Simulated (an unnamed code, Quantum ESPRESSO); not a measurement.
# Thickness dependence of 1T-TiTe2, part 2 of 9

What does each added layer of 1T-TiTe2 bring in screening, and what does it do to the gap?

Quantum ESPRESSO 7.5; plane-wave DFT, PBE, GBRV ultrasoft pseudopotentials; geometry by the unnamed code with PAW datasets.

So far: The structure; Geometry from the unnamed code, 1 layer.

**3. SCF with pw.x, 1 layer: no field**

The zero-field run is the reference. tefield and dipfield are on already, so that all runs share k-points and boundary.

Level of this step: plane-wave DFT, PBE, GBRV ultrasoft pseudopotentials (Quantum ESPRESSO 7.5).

File n1.f0.in:

```
&control
  prefix = 'n1.f0'
  outdir = './out'
  pseudo_dir = './pseudo'
  calculation = 'scf'
  tprnfor = .true.
  tefield = .true.
  dipfield = .true.
/
&system
  ibrav = 0
  nat = 3
  ntyp = 2
  ecutwfc = 40
  ecutrho = 200
  occupations = 'smearing'
  smearing = 'fd'
  degauss = 0.004
  edir = 3
  emaxpos = 0.97
  eopreg = 0.04
  eamp = 0.0
  nbnd = 16
/
&electrons
  conv_thr = 1e-09
  mixing_beta = 0.4
  electron_maxstep = 120
  mixing_mode = 'plain'
/
ATOMIC_SPECIES
  Te  127.6000  te_pbe_v1.uspp.F.UPF
  Ti  47.8670  ti_pbe_v1.4.uspp.F.UPF
CELL_PARAMETERS angstrom
  3.75494242340160 0.00000000000000 0.00000000000000
  -1.87747121170080 3.25187552841369 -0.00000000000000
  0.00000000000000 -0.00000000000000 20.67592165310000
ATOMIC_POSITIONS crystal
  Te  0.666666666667 0.333333333333 0.415774043201
  Ti  -0.000000000000 0.000000000000 0.499999998165
  Te  0.333333333333 0.666666666667 0.584225958634
K_POINTS automatic
  12 12 1 0 0 0
```

Launch:

```bash
> OMP_NUM_THREADS=1 mpirun -n 4 pw.x -nk 4 -in n1.f0.in > n1.f0.out
```

The program printed:

```text
Program PWSCF v.7.5 starts
[citation notice left out]

     Parallel version (MPI & OpenMP), running on       4 processor cores
     Number of MPI processes:                 4
     Threads/MPI process:                     1

     MPI processes distributed on     1 nodes
[...]
Current dimensions of program PWSCF are:
     Max number of different atomic species (ntypx) = 10
     Max number of k-points (npk) =  40000
     Max angular momentum in pseudopotentials (lmaxx) =  4
     Presently no symmetry can be used with electric field

     K-points division:     npool     =       4
     Subspace diagonalization in iterative solution of the eigenvalue problem:
     a serial algorithm will be used

     G-vector sticks info
     --------------------
     sticks:   dense  smooth     PW     G-vecs:    dense   smooth      PW
     Sum         685     559    187                81163    58303   10775

     Using Slab Decomposition

     bravais-lattice index     =            0
     lattice parameter (alat)  =       7.0958  a.u.
     unit-cell volume          =    1703.7218 (a.u.)^3
     number of atoms/cell      =            3
     number of atomic types    =            2
     number of electrons       =        24.00
     number of Kohn-Sham states=           16
     kinetic-energy cutoff     =      40.0000  Ry
     charge density cutoff     =     200.0000  Ry
     scf convergence threshold =      1.0E-09
     mixing beta               =       0.4000
     number of iterations used =            8  plain     mixing
     Exchange-correlation=  SLA  PW   PBX  PBC
                           (   1   4   3   4   0   0   0)

     celldm(1)=   7.095813  celldm(2)=   0.000000  celldm(3)=   0.000000
     celldm(4)=   0.000000  celldm(5)=   0.000000  celldm(6)=   0.000000

     crystal axes: (cart. coord. in units of alat)
               a(1) = (   1.000000   0.000000   0.000000 )
               a(2) = (  -0.500000   0.866025  -0.000000 )
               a(3) = (   0.000000  -0.000000   5.506322 )

     reciprocal axes: (cart. coord. in units 2 pi/alat)
               b(1) = (  1.000000  0.577350  0.000000 )
               b(2) = ( -0.000000  1.154701  0.000000 )
               b(3) = ( -0.000000  0.000000  0.181609 )

     PseudoPot. # 1 for Te read from file:
     ./pseudo/te_pbe_v1.uspp.F.UPF
     Pseudo is Ultrasoft + core correction, Zval =  6.0
     Generated by new atomic code, or converted to UPF format
     Using radial grid of  891 points,  5 beta functions with:
                l(1) =   0
                l(2) =   0
                l(3) =   1
                l(4) =   1
                l(5) =   2
     Q(r) pseudized with  6 coefficients,  rinner =    1.800   1.800   1.800
                                                       1.800   1.800

     PseudoPot. # 2 for Ti read from file:
     ./pseudo/ti_pbe_v1.4.uspp.F.UPF
     Pseudo is Ultrasoft + core correction, Zval = 12.0
     Generated by new atomic code, or converted to UPF format
     Using radial grid of  851 points,  6 beta functions with:
                l(1) =   0
                l(2) =   0
                l(3) =   1
                l(4) =   1
                l(5) =   2
                l(6) =   2
     Q(r) pseudized with  6 coefficients,  rinner =    1.000   1.000   1.000
                                                       1.000   1.000

     atomic species   valence    mass     pseudopotential
     Te                6.00   127.60000     Te( 1.00)
     Ti               12.00    47.86700     Ti( 1.00)

     No symmetry found

   Cartesian axes

     site n.     atom                  positions (alat units)
         1        Te     tau(   1) = (   0.5000000   0.2886751   2.2893857  )
         2        Ti     tau(   2) = (   0.0000000   0.0000000   2.7531609  )
         3        Te     tau(   3) = (  -0.0000000   0.5773503   3.2169362  )

     number of k points=    74  Fermi-Dirac smearing, width (Ry)=  0.0040
                       cart. coord. in units 2pi/alat
        k(    1) = (   0.0000000   0.0000000   0.0000000), wk =   0.0138889
        k(    2) = (   0.0000000   0.0962250   0.0000000), wk =   0.0277778
        k(    3) = (   0.0000000   0.1924501   0.0000000), wk =   0.0277778
        k(    4) = (   0.0000000   0.2886751   0.0000000), wk =   0.0277778
        k(    5) = (   0.0000000   0.3849002   0.0000000), wk =   0.0277778
        k(    6) = (   0.0000000   0.4811252   0.0000000), wk =   0.0277778
        k(    7) = (   0.0000000  -0.5773503   0.0000000), wk =   0.0138889
        k(    8) = (   0.0833333   0.0481125   0.0000000), wk =   0.0277778
        k(    9) = (   0.0833333   0.1443376   0.0000000), wk =   0.0277778
        k(   10) = (   0.0833333   0.2405626   0.0000000), wk =   0.0277778
[...]
k(   74) = (  -0.5000000  -0.8660254   0.0000000), wk =   0.0138889

     Dense  grid:    81163 G-vectors     FFT dimensions: (  32,  32, 180)

     Smooth grid:    58303 G-vectors     FFT dimensions: (  30,  30, 160)

     Initial potential from superposition of free atoms

     starting charge      22.9995, renormalised to      24.0000

     negative rho (up, down):  4.458E-03 0.000E+00

     Adding external electric field

     Computed dipole along edir(3) :
        Dipole                0.0000 Ry au,          0.0000 Debye
        Dipole field          0.0000 Ry au,

        Potential amp.       -0.0000 Ry
        Total length         37.5090 bohr

     Starting wfcs are   18 randomized atomic wfcs

     Self-consistent Calculation

     iteration #  1     ecut=    40.00 Ry     beta= 0.40
     Davidson diagonalization with overlap
     ethr =  1.00E-02,  avg # of iterations =  2.0

     negative rho (up, down):  4.110E-03 0.000E+00

     Adding external electric field

     Computed dipole along edir(3) :
        Dipole               -0.0001 Ry au,         -0.0003 Debye
        Dipole field         -0.0000 Ry au,

        Potential amp.        0.0001 Ry
        Total length         37.5090 bohr

     total energy              =    -172.00356386 Ry
     estimated scf accuracy    <       0.89922824 Ry

     iteration #  2     ecut=    40.00 Ry     beta= 0.40
[...]
negative rho (up, down):  4.069E-03 0.000E+00

[...]
iteration #  5     ecut=    40.00 Ry     beta= 0.40
[...]
negative rho (up, down):  4.197E-03 0.000E+00

[...]
Dipole               -0.0002 Ry au,         -0.0005 Debye
[...]
total energy              =    -172.39837867 Ry
     estimated scf accuracy    <       0.04655150 Ry

     iteration #  6     ecut=    40.00 Ry     beta= 0.40
[...]
negative rho (up, down):  4.235E-03 0.000E+00

[...]
Dipole                0.0009 Ry au,          0.0022 Debye
[...]
total energy              =    -172.40052553 Ry
     estimated scf accuracy    <       0.00402142 Ry

     iteration #  7     ecut=    40.00 Ry     beta= 0.40
[...]
negative rho (up, down):  4.218E-03 0.000E+00

[...]
Dipole               -0.0046 Ry au,         -0.0116 Debye
[...]
total energy              =    -172.40186546 Ry
     estimated scf accuracy    <       0.00067159 Ry

     iteration #  8     ecut=    40.00 Ry     beta= 0.40
[...]
negative rho (up, down):  4.216E-03 0.000E+00

[...]
Dipole                0.0001 Ry au,          0.0003 Debye
[...]
total energy              =    -172.40190818 Ry
     estimated scf accuracy    <       0.00013396 Ry

     iteration #  9     ecut=    40.00 Ry     beta= 0.40
[...]
negative rho (up, down):  4.219E-03 0.000E+00

[...]
Dipole                0.0004 Ry au,          0.0010 Debye
[...]
total energy              =    -172.40192075 Ry
     estimated scf accuracy    <       0.00002150 Ry

     iteration # 10     ecut=    40.00 Ry     beta= 0.40
[...]
negative rho (up, down):  4.220E-03 0.000E+00

[...]
Dipole                0.0000 Ry au,          0.0001 Debye
[...]
total energy              =    -172.40192087 Ry
     estimated scf accuracy    <       0.00001235 Ry

     iteration # 11     ecut=    40.00 Ry     beta= 0.40
[...]
negative rho (up, down):  4.221E-03 0.000E+00

[...]
Dipole               -0.0001 Ry au,         -0.0001 Debye
[...]
total energy              =    -172.40192206 Ry
     estimated scf accuracy    <       0.00000017 Ry

     iteration # 12     ecut=    40.00 Ry     beta= 0.40
[...]
negative rho (up, down):  4.222E-03 0.000E+00

[...]
Dipole               -0.0000 Ry au,         -0.0000 Debye
[...]
total energy              =    -172.40192227 Ry
     estimated scf accuracy    <       0.00000025 Ry

     iteration # 13     ecut=    40.00 Ry     beta= 0.40
[...]
negative rho (up, down):  4.222E-03 0.000E+00

[...]
Dipole               -0.0000 Ry au,         -0.0000 Debye
[...]
total energy              =    -172.40192226 Ry
     estimated scf accuracy    <       0.00000007 Ry

     iteration # 14     ecut=    40.00 Ry     beta= 0.40
[...]
negative rho (up, down):  4.222E-03 0.000E+00

[...]
Dipole                0.0000 Ry au,          0.0000 Debye
[...]
total energy              =    -172.40192227 Ry
     estimated scf accuracy    <       0.00000002 Ry

     iteration # 15     ecut=    40.00 Ry     beta= 0.40
[...]
negative rho (up, down):  4.222E-03 0.000E+00

[...]
Dipole                0.0000 Ry au,          0.0000 Debye
[...]
total energy              =    -172.40192227 Ry
     estimated scf accuracy    <          7.4E-09 Ry

     iteration # 16     ecut=    40.00 Ry     beta= 0.40
[...]
negative rho (up, down):  4.223E-03 0.000E+00

[...]
Dipole               -0.0000 Ry au,         -0.0000 Debye
[...]
End of self-consistent calculation

          k = 0.0000 0.0000 0.0000 (  7249 PWs)   bands (ev):

   -58.2916 -34.5353 -34.5353 -34.5034 -12.7881 -11.9689  -5.0065  -2.2469
    -2.2469  -2.2117  -0.3466  -0.3466  -0.2678   0.3582   0.3582   2.5731

          k = 0.0000 0.0962 0.0000 (  7257 PWs)   bands (ev):

   -58.2914 -34.5382 -34.5359 -34.5027 -12.7118 -11.9185  -4.9195  -2.6977
    -2.2368  -1.8722  -0.8258  -0.5776  -0.3192   0.3831   0.5150   2.1203

          k = 0.0000 0.1925 0.0000 (  7261 PWs)   bands (ev):

   -58.2908 -34.5461 -34.5378 -34.5010 -12.4905 -11.7750  -4.6693  -3.2314
    -2.2249  -1.9786  -1.6706  -0.9510  -0.4152   0.4587   0.6658   1.5242

          k = 0.0000 0.2887 0.0000 (  7276 PWs)   bands (ev):

   -58.2900 -34.5568 -34.5403 -34.4987 -12.1503 -11.5632  -4.3094  -3.8155
    -3.1338  -2.2603  -1.8141  -1.2345  -0.6038   0.5400   0.6417   1.4404

          k = 0.0000 0.3849 0.0000 (  7262 PWs)   bands (ev):

   -58.2892 -34.5676 -34.5428 -34.4964 -11.7453 -11.3318  -4.5851  -4.1983
    -3.6271  -2.3649  -2.1392  -1.3706  -0.7728   0.5342   0.6414   1.7685

          k = 0.0000 0.4811 0.0000 (  7300 PWs)   bands (ev):

   -58.2887 -34.5754 -34.5447 -34.4947 -11.3729 -11.1604  -5.2912  -4.6006
    -3.2644  -2.4751  -2.4322  -1.4136  -0.8676   0.4526   0.7245   2.1055

[...]
the Fermi energy is    -0.7902 ev

!    total energy              =    -172.40192227 Ry
     estimated scf accuracy    <          1.3E-10 Ry
     smearing contrib. (-TS)   =      -0.00089710 Ry
     internal energy E=F+TS    =    -172.40102517 Ry

     The total energy is F=E-TS. E is the sum of the following terms:
     one-electron contribution =    -704.25217808 Ry
     hartree contribution      =     352.31037165 Ry
     xc contribution           =     -46.92168637 Ry
     ewald contribution        =     226.46246763 Ry
     electric field correction =       0.00000000 Ry

     convergence has been achieved in  16 iterations

     negative rho (up, down):  4.223E-03 0.000E+00

     Forces acting on atoms (cartesian axes, Ry/au):

     atom    1 type  1   force =     0.00000000    0.00000003   -0.00057721
     atom    2 type  2   force =     0.00000005   -0.00000003   -0.00000020
     atom    3 type  1   force =    -0.00000005   -0.00000001    0.00057741

     Total force =     0.000816     Total SCF correction =     0.000017

[...]
=------------------------------------------------------------------------------=
   JOB DONE.
=------------------------------------------------------------------------------=
```

Read from the output:

```
free energy                          : -2345.6476 eV
energy at zero smearing              : -2345.6415 eV
Fermi energy                         : -0.7902 eV
dipole along the normal              : 0 e·Å
valence top, on the run's zero       : -0.3466 eV
conduction bottom, on the run's zero : -0.9010 eV
```

By band count these two levels touch or overlap: there is no gap, and they are no band edges.

The run needed 16 iterations to bring the estimated error under 1e-09 Ry; the largest force on any atom, held or free, is 0.01 eV/Å.

**4. Potential by pp.x, 1 layer**

The vacuum level is read from the electrostatic potential (plot_num = 11), averaged over planes.

File n1.f0.pot.in:

```
&inputpp
  prefix = 'n1.f0'
  outdir = './out'
  filplot = 'n1.f0.pot.dat'
  plot_num = 11
/
```

Launch:

```bash
> OMP_NUM_THREADS=1 mpirun -n 4 pp.x -in n1.f0.pot.in > n1.f0.pot.out
```

The program printed:

```text
[banner, memory and clock lines left out]
Program POST-PROC v.7.5 starts

          URL

     ./out/n1.f0.save/

     IMPORTANT: XC functional enforced from input :
     Exchange-correlation= PBE
                           (   1   4   3   4   0   0   0)
     Any further DFT definition will be discarded
     Please, verify this is what you really want

     negative rho (up, down):  4.223E-03 0.000E+00

     Adding external electric field

     Computed dipole along edir(3) :
        Dipole               -0.0000 Ry au,         -0.0000 Debye
        Dipole field         -0.0000 Ry au,

        Potential amp.        0.0000 Ry
        Total length         37.5090 bohr

     Calling punch_plot, plot_num =  11

     Adding external electric field

     Computed dipole along edir(3) :
        Dipole               -0.0000 Ry au,         -0.0000 Debye
        Dipole field         -0.0000 Ry au,

        Potential amp.        0.0000 Ry
        Total length         37.5090 bohr

     Writing data to file  n1.f0.pot.dat
     Message from routine chdens:
     namelist plot not found or invalid, exiting
```

This step gave:

```
work function of the upper face                                       : 4.848 eV
slope of the potential above                                          : 7.47e-5 eV/Å
upper vacuum line continued to the top atoms, over the Fermi level    : 4.848 eV
work function of the lower face                                       : 4.848 eV
slope of the potential below                                          : -5.66e-5 eV/Å
lower vacuum line continued to the bottom atoms, over the Fermi level : 4.848 eV
```

Electrostatic potential energy of an electron, with the sawtooth; zero at the Fermi level. Potential energy, planar mean against z:

z (Å), potential energy, planar mean (eV) and a bar from the least value:
```
      0.0        4.8 ###############
      0.5        4.8 ###############
      1.0        4.8 ###############
      1.5        4.8 ###############
      2.0        4.8 ###############
      2.5        4.8 ###############
      3.0        4.8 ###############
      3.5        4.8 ###############
      4.0        4.8 ###############
      4.5        4.8 ###############
      5.0        4.8 ###############
      5.5        4.8 ###############
      6.0        4.8 ###############
      6.5        4.7 ###############
      7.0        4.2 ###############
      7.5        2.2 #############
      8.0        6.9 ##################
      8.5       19.5 ##############################
      9.0       12.0 #######################
      9.5       -2.4 ########
     10.0       -8.5 ##
     10.5      -10.7 
     11.0       -4.3 ######
     11.5        5.8 ################
     12.0       19.3 ##############################
     12.5       12.4 #######################
     13.0        1.4 ############
     13.5        3.7 ##############
     14.0        4.6 ###############
     14.5        4.8 ###############
     15.0        4.8 ###############
     15.5        4.8 ###############
     16.0        4.8 ###############
     16.5        4.8 ###############
     17.0        4.8 ###############
     17.5        4.8 ###############
     18.0        4.8 ###############
     18.5        4.8 ###############
     19.0        4.8 ###############
     19.5        4.8 ###############
     20.0        4.8 ###############
     20.5        4.8 ###############
```

**5. Ground state, 1 layer: field 0.1 V/Å**

eamp is the field in Hartree atomic units (1 a.u. = 51.42 V/Å). With dipfield on, it is the field in the vacuum beside an isolated sheet. The run starts from the density of the one before.

n1.f1.in, as its differences from the input of step 3:

```diff
@@ -1,3 +1,3 @@
 &control
-  prefix = 'n1.f0'
+  prefix = 'n1.f1'
   outdir = './out'
@@ -21,3 +21,3 @@
   eopreg = 0.04
-  eamp = 0.0
+  eamp = 0.00194469
   nbnd = 16
@@ -29,2 +29,3 @@
   mixing_mode = 'plain'
+  startingpot = 'file'
 /
```

Launch:

```bash
> cp -r out/n1.f0.save out/n1.f1.save
> OMP_NUM_THREADS=1 mpirun -n 4 pw.x -nk 4 -in n1.f1.in > n1.f1.out
```

The program printed:

```text
[banner, memory and clock lines left out]
Program PWSCF v.7.5 starts
[...]
number of electrons       =        24.00
     number of Kohn-Sham states=           16
     kinetic-energy cutoff     =      40.0000  Ry
     charge density cutoff     =     200.0000  Ry
[...]
number of k points=    74  Fermi-Dirac smearing, width (Ry)=  0.0040
[...]
Dense  grid:    81163 G-vectors     FFT dimensions: (  32,  32, 180)
[...]
The initial density is read from file :
[...]
negative rho (up, down):  4.223E-03 0.000E+00
[...]
Starting wfcs are   18 randomized atomic wfcs
[...]
negative rho (up, down):  4.218E-03 0.000E+00
[...]
estimated scf accuracy    <       0.01912112 Ry
[...]
negative rho (up, down):  4.207E-03 0.000E+00
[...]
estimated scf accuracy    <       0.31404382 Ry
[...]
negative rho (up, down):  4.209E-03 0.000E+00
[...]
estimated scf accuracy    <       0.00109666 Ry
[...]
negative rho (up, down):  4.213E-03 0.000E+00
[...]
estimated scf accuracy    <       0.00002389 Ry
[...]
negative rho (up, down):  4.217E-03 0.000E+00
[...]
estimated scf accuracy    <       0.00000342 Ry
[...]
negative rho (up, down):  4.219E-03 0.000E+00
[...]
estimated scf accuracy    <       0.00000078 Ry
[...]
negative rho (up, down):  4.220E-03 0.000E+00
[...]
estimated scf accuracy    <       0.00000036 Ry
[...]
negative rho (up, down):  4.221E-03 0.000E+00
[...]
estimated scf accuracy    <       0.00000007 Ry
[...]
negative rho (up, down):  4.221E-03 0.000E+00
[...]
estimated scf accuracy    <          5.2E-09 Ry
[...]
negative rho (up, down):  4.221E-03 0.000E+00
[...]
estimated scf accuracy    <          4.8E-09 Ry
[...]
negative rho (up, down):  4.222E-03 0.000E+00
[...]
Computed dipole along edir(3) :
        Dipole                0.0785 Ry au,          0.1996 Debye
        Dipole field          0.0006 Ry au,
        E field amplitude [Ha a.u.]:  1.9447E-03
        Potential amp.        0.1024 Ry
        Total length         37.5090 bohr
[...]
the Fermi energy is    -0.7763 ev
!    total energy              =    -172.40207477 Ry
     estimated scf accuracy    <          3.8E-10 Ry
     smearing contrib. (-TS)   =      -0.00089712 Ry
     internal energy E=F+TS    =    -172.40117766 Ry
[...]
one-electron contribution =    -704.25157804 Ry
     hartree contribution      =     352.30986192 Ry
     xc contribution           =     -46.92166925 Ry
     ewald contribution        =     226.46246763 Ry
     electric field correction =      -0.00025991 Ry
     convergence has been achieved in  11 iterations
     negative rho (up, down):  4.222E-03 0.000E+00
[...]
Total force =     0.001026     Total SCF correction =     0.000079
[...]
```

Numbers from this step:

```
free energy                          : -2345.6497 eV
energy at zero smearing              : -2345.6436 eV
Fermi energy                         : -0.7763 eV
dipole along the normal              : 0.04156 e·Å
valence top, on the run's zero       : -0.3326 eV
conduction bottom, on the run's zero : -0.8870 eV
```

By band count these two levels touch or overlap: there is no gap, and they are no band edges.

(Part 2 of 9 ends here.)

[Logs are printed without paths, hosts, clocks, repeated set-up lines and the standing remarks that a program may print on its own settings, such as how far it seeks lower states.]

[Hosts, paths, dates, database ids (printed as entryN), source tags and the programs' standing remarks are cut or masked in the printed files.]

[Maps of the electrostatic potential energy from the unnamed code leave out the sawtooth potential of an applied field or a dipole correction, so their vacuum need not be flat; planar profiles and work functions include it.]
